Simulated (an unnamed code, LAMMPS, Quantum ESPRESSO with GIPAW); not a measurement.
# 29Si and 27Al NMR of a model of silicon aluminium oxynitride glass

Which local units give which NMR lines? A small periodic model is made and every site computed. The system is a silicon aluminium oxynitride glass of 29 atoms, Si8Al2CaMgO9N8.

Most raw output is cut from this account.

## Step 1: Melt and quench

A glass has no crystal structure to start from, so one is made by melting and cooling. A pair potential does this.

2 SiO2, 2 Si3N4, 1 Al2O3, 1 CaO and 1 MgO are placed at random in a cube, melted at 3000 K and cooled at 20 K/ps under a pair potential with partial charges, then annealed from 600 K and put through a short minimisation. The parameters are a working set for making starting structures, not a validated force field for this composition.

glass.data

```
glass

29 atoms
6 atom types

0 7.0406 xlo xhi
0 7.0406 ylo yhi
0 7.0406 zlo zhi

Masses

1 28.085 # Si
2 26.982 # Al
3 40.078 # Ca
4 24.305 # Mg
5 15.999 # O
6 14.007 # N

Atoms # charge

1 1 2.4000 2.0370 4.4582 2.4888
2 1 2.4000 0.4537 4.6610 3.6629
3 1 2.4000 6.2794 2.6827 6.5643
4 1 2.4000 2.2696 0.0170 3.2163
5 1 2.4000 6.2339 1.6364 2.2327
6 1 2.4000 5.5219 5.0513 0.9149
7 1 2.4000 3.7082 2.7497 1.7576
8 1 2.4000 4.9755 0.1142 1.4389
9 2 1.8000 3.8785 5.6750 4.7879
10 2 1.8000 5.9926 0.2688 4.0503
11 3 1.2000 1.8194 4.4883 6.7979
12 4 1.2000 2.0959 6.9211 4.9701
13 5 -1.2000 2.0436 2.6370 0.9817
14 5 -1.2000 2.2689 6.1225 1.6891
15 5 -1.2000 5.0714 4.1875 2.4804
16 5 -1.2000 5.0504 1.9109 4.0795
17 5 -1.2000 5.9715 0.2703 6.9423
18 5 -1.2000 0.1899 2.9958 4.6820
19 5 -1.2000 0.6609 6.2301 6.9585
20 5 -1.2000 3.1434 3.7959 5.1176
21 5 -1.2000 3.9199 3.4242 6.8821
22 6 -1.8000 3.4163 6.4325 6.7355
23 6 -1.8000 5.6824 4.5562 5.8528
24 6 -1.8000 7.0155 5.7081 1.5804
25 6 -1.8000 4.7772 0.8740 5.6364
26 6 -1.8000 2.3203 1.6717 4.4801
27 6 -1.8000 6.6029 3.2635 1.4243
28 6 -1.8000 1.5089 1.0580 0.1537
29 6 -1.8000 0.6819 1.0501 5.4407
```

in.glass

```
units metal
atom_style charge
boundary p p p
read_data glass.data
pair_style hybrid/overlay coul/dsf 0.25 8.0 pedone 5.5
pair_coeff * * coul/dsf
pair_coeff 1 1 pedone 0 1 1 20 # Si-Si
pair_coeff 1 2 pedone 0 1 1 20 # Si-Al
pair_coeff 1 3 pedone 0 1 1 20 # Si-Ca
pair_coeff 1 4 pedone 0 1 1 20 # Si-Mg
pair_coeff 1 5 pedone 0.340554 2.0067 2.1 1 # Si-O
pair_coeff 1 6 pedone 0.44272 2.0067 2.2 1 # Si-N
pair_coeff 2 2 pedone 0 1 1 20 # Al-Al
pair_coeff 2 3 pedone 0 1 1 20 # Al-Ca
pair_coeff 2 4 pedone 0 1 1 20 # Al-Mg
pair_coeff 2 5 pedone 0.361581 1.900442 2.164818 0.9 # Al-O
pair_coeff 2 6 pedone 0.470055 1.900442 2.264818 0.9 # Al-N
pair_coeff 3 3 pedone 0 1 1 20 # Ca-Ca
pair_coeff 3 4 pedone 0 1 1 20 # Ca-Mg
pair_coeff 3 5 pedone 0.030211 2.241334 2.923245 5 # Ca-O
pair_coeff 3 6 pedone 0.0392743 2.241334 3.023245 5 # Ca-N
pair_coeff 4 4 pedone 0 1 1 20 # Mg-Mg
pair_coeff 4 5 pedone 0.038908 2.281 2.586153 5 # Mg-O
pair_coeff 4 6 pedone 0.0505804 2.281 2.686153 5 # Mg-N
pair_coeff 5 5 pedone 0.042395 1.379316 3.618701 22 # O-O
pair_coeff 5 6 pedone 0.042395 1.379316 3.763449 22 # O-N
pair_coeff 6 6 pedone 0.042395 1.379316 3.913987 22 # N-N
neigh_modify every 1 delay 0 check yes one 4000
minimize 1e-6 1e-6 300 3000
reset_timestep 0
timestep 0.001
velocity all create 3000 1044 mom yes rot yes
thermo_style custom step temp pe press vol density
thermo 5000
fix 1 all nvt temp 3000 3000 0.1
run 20000
unfix 1
timestep 0.002
thermo 5625
dump 1 all custom 13500 quench.dump id type xs ys zs
dump_modify 1 sort id
fix 2 all nvt temp 3000 300 0.1
run 67500
unfix 2
undump 1
thermo 2500
fix 3 all npt temp 600 300 0.1 iso 1.0 1.0 1.0
run 15000
unfix 3
fix 4 all box/relax iso 0.0
minimize 1e-10 1e-8 2000 20000
write_dump all custom final.dump id type xs ys zs modify sort id
```

Command:

```console
$ lmp -in in.glass -log none -nocite
```

## Step 2: Relaxing the model

NMR parameters follow bond lengths and angles closely, so the start is relaxed by DFT first. Cell and atoms are free.

This step: DFT, PBE, plane waves, PAW, scalar-relativistic, relaxation; PAW set soft_1 (unnamed code).

input.yaml

```yaml
crystal:
  lattice:
    - [7.087783736, 0.0, 0.0]
    - [0.0, 7.087783736, 0.0]
    - [0.0, 0.0, 7.087783736]
  atoms:
    - { symbol: Si, position: [0.173607, 0.925361, 0.018666] }
    - { symbol: Si, position: [0.825881, 0.579462, 0.358229] }
    - { symbol: Si, position: [0.179203, 0.230016, 0.723613] }
    - { symbol: Si, position: [0.528249, 0.898321, 0.391147] }
    - { symbol: Si, position: [0.084077, 0.914164, 0.446978] }
    - { symbol: Si, position: [0.91654, 0.584209, 0.927127] }
    - { symbol: Si, position: [0.52905, 0.638802, 0.066258] }
    - { symbol: Si, position: [0.508887, 0.180538, 0.012198] }
    - { symbol: Al, position: [0.768045, 0.910433, 0.777688] }
    - { symbol: Al, position: [0.827932, 0.261568, 0.674489] }
    - { symbol: Ca, position: [0.305818, 0.62772, 0.717902] }
    - { symbol: Mg, position: [0.50327, 0.318587, 0.387433] }
    - { symbol: O, position: [0.336932, 0.755166, 0.02599] }
    - { symbol: O, position: [0.670476, 0.92852, 0.561593] }
    - { symbol: O, position: [0.924681, 0.535651, 0.151083] }
    - { symbol: O, position: [0.067409, 0.953418, 0.213777] }
    - { symbol: O, position: [0.758791, 0.398596, 0.480975] }
    - { symbol: O, position: [0.339933, 0.327616, 0.601476] }
    - { symbol: O, position: [0.020407, 0.805033, 0.885117] }
    - { symbol: O, position: [0.967647, 0.710794, 0.469474] }
    - { symbol: O, position: [0.484369, 0.413038, 0.062951] }
    - { symbol: "N", position: [0.279425, 0.11324, 0.913719] }
    - { symbol: "N", position: [0.690444, 0.676937, 0.888962] }
    - { symbol: "N", position: [0.616964, 0.68608, 0.284962] }
    - { symbol: "N", position: [0.696641, 0.146365, 0.867683] }
    - { symbol: "N", position: [0.524865, 0.076528, 0.228032] }
    - { symbol: "N", position: [0.02134, 0.417932, 0.795668] }
    - { symbol: "N", position: [0.312199, 0.862453, 0.485118] }
    - { symbol: "N", position: [0.019305, 0.092612, 0.597941] }
  symmetry: { detect: false }
kpoints:
  mp_grid: { grid: [2, 2, 2] }
scf:
  occupations: { method: fermi_dirac, width: 0.05 }
hamiltonian:
  xc: pbe
  pseudopotentials: { kind: paw, paw: { folder: soft_1 } }
output:
  forces: true
  stress: true
relax:
  f_tol: 0.04
  max_steps: 160
  escape_saddle: false
  cell: { stress_tol: 0.4, fix: [] }
```

Command:

```console
$ dft run input.yaml --threads 4 --pin off --max-ram 14336MiB --backend cpu --events-out ev --progress --plain --runs-dir out
```

Wall time 70 s (4 threads of Arm Neoverse V1, shared host); peak memory 1.2 GiB; 4.4 min of CPU time.

The steps of the relaxation:

```csv
step,energy less that of the first step (eV),largest force component (eV/Å),pressure (GPa),volume (Å³)
1,0.0000,2.3839,2.85,356.07
2,-0.7313,1.4422,1.90,357.12
3,-1.0832,0.4301,0.15,359.37
4,-1.1897,0.4962,-0.18,359.89
5,-1.2709,0.2482,-0.19,360.87
6,-1.3391,0.3052,0.05,363.02
7,-1.3611,0.1318,0.01,363.54
8,-1.3650,0.1084,0.01,364.03
9,-1.3688,0.0998,-0.01,363.98
10,-1.3710,0.0254,0.01,364.04
11*,-1.4197,0.0256,0.21,364.04
12,-1.4220,0.0578,0.17,364.53
13,-1.4238,0.0392,-0.11,365.27
14*,-1.4266,0.0393,-0.11,365.27
```

Relaxation steps marked * repeat the geometry before them on a plane-wave basis chosen anew for their cell, so energy and pressure can jump there.

| cell as run | before | after | change |
| --- | --- | --- | --- |
| a (Å) | 7.088 | 7.384 | +4.2 % |
| b (Å) | 7.088 | 6.968 | -1.7 % |
| c (Å) | 7.088 | 7.132 | +0.6 % |
| α (°) | 90.00 | 89.13 | -1.0 % |
| β (°) | 90.00 | 84.66 | -5.9 % |
| γ (°) | 90.00 | 90.45 | +0.5 % |
| volume (Å³/atom) | 12.28 | 12.60 | +2.6 % |

The atoms that moved most (Å, as changes of fractional coordinates times the final cell):

```csv
atom,dx,dy,dz,length
O14,-0.455,0.018,-0.034,0.457
O20,-0.355,0.235,0.157,0.454
O19,0.404,-0.137,0.127,0.445
N28,-0.202,-0.316,-0.112,0.391
Al9,-0.080,0.046,-0.304,0.317
N23,0.295,0.032,-0.015,0.297
Si4,-0.251,-0.060,-0.092,0.274
O13,0.269,0.009,-0.034,0.272
```

Final coordinates:

```
Si Al Ca Mg O N
1.0
     7.37585   -0.02931    0.33783
    -0.02931    6.96761    0.05444
     0.33783    0.05444    7.12365
Si Al Ca Mg O N
8 2 1 1 9 8
Cartesian
  1.4826 6.3876 0.3476
  6.0846 4.1714 2.8689
  1.5304 1.5869 5.2784
  3.7509 6.2051 2.9221
  0.7555 6.3932 3.2706
  7.2257 4.1475 7.0568
  4.1196 4.4209 0.6466
  3.7018 1.2015 0.2004
  5.8212 6.4089 5.5455
  6.3940 2.0215 5.1998
  2.5607 4.3803 5.2199
  3.9010 2.1831 2.8932
  2.7410 5.2627 0.3057
  4.6528 6.4985 4.2439
  6.9578 3.7222 1.5504
  0.5892 6.7644 1.6579
  5.6856 2.8247 3.7492
  2.6368 2.3180 4.3245
  0.8295 5.5197 6.4829
  6.9195 5.1852 3.8673
  3.5898 2.8562 0.6187
  2.4230 0.8389 6.5793
  5.6680 4.7769 6.5877
  4.5673 4.7343 2.2749
  5.3665 1.0361 6.3199
  3.7439 0.5214 1.7588
  0.4508 2.9319 5.7270
  2.2390 5.7108 3.4967
  0.2729 0.6131 4.4115
```

## Step 3: Field gradients

Nuclei with spin above ½ feel the field gradient, which sets the width and offset of their lines. It is a ground-state property, so one SCF run gives it.

This step: DFT, PBE, plane waves, PAW, scalar-relativistic, field gradients; PAW set soft_1, on the relaxed atoms.

input.yaml

```yaml
crystal:
  lattice:
    - [7.37585455, -0.02931479, 0.33783174]
    - [-0.02931479, 6.96761071, 0.05444404]
    - [0.33783174, 0.05444404, 7.12364789]
  atoms:
    - { symbol: Si, position: [0.20318715, 0.91735961, 0.03215177] }
    - { symbol: Si, position: [0.8108377, 0.59928353, 0.35969012] }
    - { symbol: Si, position: [0.1748875, 0.22278209, 0.73096865] }
    - { symbol: Si, position: [0.49466563, 0.88967576, 0.37993637] }
    - { symbol: Si, position: [0.08553716, 0.9144247, 0.44807968] }
    - { symbol: Si, position: [0.93887493, 0.59185348, 0.94156421] }
    - { symbol: Si, position: [0.55833792, 0.63637909, 0.05941951] }
    - { symbol: Si, position: [0.50243208, 0.17452976, 0.0029704] }
    - { symbol: Al, position: [0.75918452, 0.91726547, 0.73545054] }
    - { symbol: Al, position: [0.83650874, 0.28827188, 0.68806312] }
    - { symbol: Ca, position: [0.31699658, 0.62443517, 0.71294781] }
    - { symbol: Mg, position: [0.51274925, 0.31250842, 0.37943674] }
    - { symbol: O, position: [0.373736, 0.75672957, 0.01940638] }
    - { symbol: O, position: [0.60887462, 0.93085833, 0.55976485] }
    - { symbol: O, position: [0.9377068, 0.53683191, 0.16907172] }
    - { symbol: O, position: [0.07357381, 0.96941026, 0.22184017] }
    - { symbol: O, position: [0.75011135, 0.4047461, 0.48763536] }
    - { symbol: O, position: [0.33182472, 0.32947855, 0.58881268] }
    - { symbol: O, position: [0.07433798, 0.78547427, 0.90052221] }
    - { symbol: O, position: [0.91848061, 0.74419408, 0.49363944] }
    - { symbol: O, position: [0.48555909, 0.41149977, 0.06067621] }
    - { symbol: "N", position: [0.28732712, 0.11450267, 0.90908405] }
    - { symbol: "N", position: [0.7306346, 0.68174039, 0.88489967] }
    - { symbol: "N", position: [0.60886367, 0.67981021, 0.28527634] }
    - { symbol: "N", position: [0.68906701, 0.14493624, 0.85338958] }
    - { symbol: "N", position: [0.49769089, 0.07518526, 0.22271449] }
    - { symbol: "N", position: [0.02615149, 0.41465746, 0.79953628] }
    - { symbol: "N", position: [0.28522829, 0.81714098, 0.4710832] }
    - { symbol: "N", position: [0.00901983, 0.08319499, 0.61821746] }
  symmetry: { detect: false }
kpoints:
  mp_grid: { grid: [2, 2, 2] }
scf:
  occupations: { method: fixed }
hamiltonian:
  xc: pbe
  pseudopotentials: { kind: paw, frozen_core: stored, paw: { folder: soft_1 } }
output:
  forces: true
  stress: true
  efg:
    quadrupole_moments_barn: { Al: 0.1466, Ca: -0.0408, Mg: 0.1994, O: -0.02558, "N": 0.02044 }
  write_density: true
  write_potential: true
  elf: true
  volumetric_format: npy
```

Wall time 10 s (4 threads); peak memory 1.2 GiB; 40 s of CPU time.

The largest coupling is 16.9 MHz, on Mg12 (Mg[4]).

ELF in the bc plane at fractional x = 0.486, with atoms of Si and Mg and O and N within 0.2 Å of it. It is the smooth field of the valence electrons, not physical close to the nuclei.

Ten even steps from '0' (0.01) to '9' (0.85), each cell a mean:
```
1222148998523677410
1232223554211344200
0122210110000011000
0011100000000000000
0000000000000000000
1000001100001000233
4100134310000001466
6200255420000002467
5200133210000002466
3100001000000012245
2210133200122221111
5662232300366552232
9996233201578774237
9689411001378764269
7259611342146532269
8689515886323310038
8998348889621342115
6863279559822787302
2223279879723898510
```
Columns run along b (7.0 Å), rows up along c (7.1 Å). Atoms in or near the plane, at fractional coordinates: Si at (0.89, 0.38), Si at (0.17, 0.00), Mg at (0.31, 0.38), O at (0.41, 0.06), N at (0.08, 0.22).

Electrostatic potential energy in the bc plane at fractional x = 0.486, with atoms of Si and Mg and O and N within 0.2 Å of it. With pseudopotentials it is smooth inside the atoms' cores, unlike the true potential.

Values in eV, 10 rows by 16 columns, each cell a mean:
```
  4 -11 -22 -23 -13   3   3   4   5   1  -2   2   6   9  10   9
 10   8   5   4   6   8   9   9   7   6   6   7   8   9  10  10
 11  11  11  11  11  10  10   8   6   4   3   5   7   9  10  11
 11  11  11  11  11  10  10   8   6   5   4   6   8  10  10  11
  8  10   9   7   5   4   6   7   8   7   7   7   6   4   2   5
 -3   6   6  -5 -29 -33 -17   2   7   9   9   7  -5 -23 -19 -23
 -8  -3   2  -5 -31 -35 -20   2   7   9   9   6  -6 -24 -17 -24
-28 -37 -22   3   3   1   4   6   7   6   5   5   5   0  -2  -1
 -4 -17 -14  -6   1  -3 -17 -13  -2 -13 -20  -9   3   7   9   9
  2 -19 -20 -20 -20 -18 -35 -31 -10 -22 -29 -18   0   7   9   9
```
Columns run along b (7.0 Å; values clipped at the 3rd and 97th percentile), rows up along c (7.1 Å). Atoms in or near the plane, at fractional coordinates: Si at (0.89, 0.38), Si at (0.17, 0.00), Mg at (0.31, 0.38), O at (0.41, 0.06), N at (0.08, 0.22).

## Step 4: The SCF step for GIPAW

gipaw.x reads the ground state of pw.x, so the SCF is repeated there with files that carry the core reconstruction and a tight threshold.

A patched development version of Quantum ESPRESSO. The PAW files were made with ld1.x from the pslibrary 1.0.0 recipes, with GIPAW reconstruction switched on.

scf.in

```
&control
  calculation = 'scf'
  prefix = 'x'
  outdir = './tmp/'
  pseudo_dir = './'
/
&system
  ibrav = 0
  nat = 29
  ntyp = 6
  ecutwfc = 60
  ecutrho = 390
  nbnd = 76
  nosym = .true.
/
&electrons
  conv_thr = 1.0d-09
  mixing_beta = 0.7
  electron_maxstep = 100
/
ATOMIC_SPECIES
  Si 28.085 Si.pbe-n-kjpaw_psl.1.0.0-gipaw.UPF
  Al 26.982 Al.pbe-n-kjpaw_psl.1.0.0-gipaw.UPF
  Ca 40.078 Ca.pbe-spn-kjpaw_psl.1.0.0-gipaw.UPF
  Mg 24.305 Mg.pbe-spnl-kjpaw_psl.1.0.0-gipaw.UPF
  O 15.999 O.pbe-n-kjpaw_psl.1.0.0-gipaw.UPF
  N 14.007 N.pbe-n-kjpaw_psl.1.0.0-gipaw.UPF
CELL_PARAMETERS angstrom
  7.37585455 -0.02931479 0.33783174
  -0.02931479 6.96761071 0.05444404
  0.33783174 0.05444404 7.12364789
ATOMIC_POSITIONS crystal
  Si 0.20318715 0.91735961 0.03215177
  Si 0.81083770 0.59928353 0.35969012
  Si 0.17488750 0.22278209 0.73096865
  Si 0.49466563 0.88967576 0.37993637
  Si 0.08553716 0.91442470 0.44807968
  Si 0.93887493 0.59185348 0.94156421
  Si 0.55833792 0.63637909 0.05941951
  Si 0.50243208 0.17452976 0.00297040
[... 17 atom lines left out ...]
  N 0.49769089 0.07518526 0.22271449
  N 0.02615149 0.41465746 0.79953628
  N 0.28522829 0.81714098 0.47108320
  N 0.00901983 0.08319499 0.61821746
K_POINTS automatic
  2 2 2 1 1 1
```

Command:

```console
$ mpirun -np 4 pw.x -nk 2 -in scf.in > scf.out
```

## Step 5: Shieldings

A weak, long-wave magnetic field induces currents, and the field that they make at each nucleus is its shielding.

nmr.in

```
&inputgipaw
  job = 'nmr'
  prefix = 'x'
  tmp_dir = './tmp/'
  restart_mode = 'from_scratch'
  verbosity = 'low'
  q_gipaw = 0.01
  spline_ps = .true.
  conv_threshold = 1.0d-12
  use_nmr_macroscopic_shape = .false.
  pawproj(1) = .true.
  pawproj(2) = .true.
  pawproj(3) = .true.
  pawproj(4) = .true.
  pawproj(5) = .true.
  pawproj(6) = .true.
/
```

Command:

```console
$ mpirun -np 4 gipaw.x -in nmr.in > nmr.out
```

This build of gipaw.x prints that it isn't audited and that its numbers are no references by themselves.

The f-sum rule, a check on cutoff and mesh, is missed by at most 0.079 electrons on its diagonal, or 0.003 an atom.

(Continued in part 2 of 2.)

[Logs are printed without paths, hosts, clocks, repeated set-up lines and the standing remarks that a program may print on its own settings, such as how far it seeks lower states.]

[Hosts, paths, dates, database ids (printed as entryN), source tags and the programs' standing remarks are cut or masked in the printed files.]

[Where a shifted k mesh is named, it is that of the shielding runs; field gradients and relaxations by the unnamed code can have run on the unshifted mesh.]

[This study's Quantum ESPRESSO runs used a patched development version (8.0dev).]
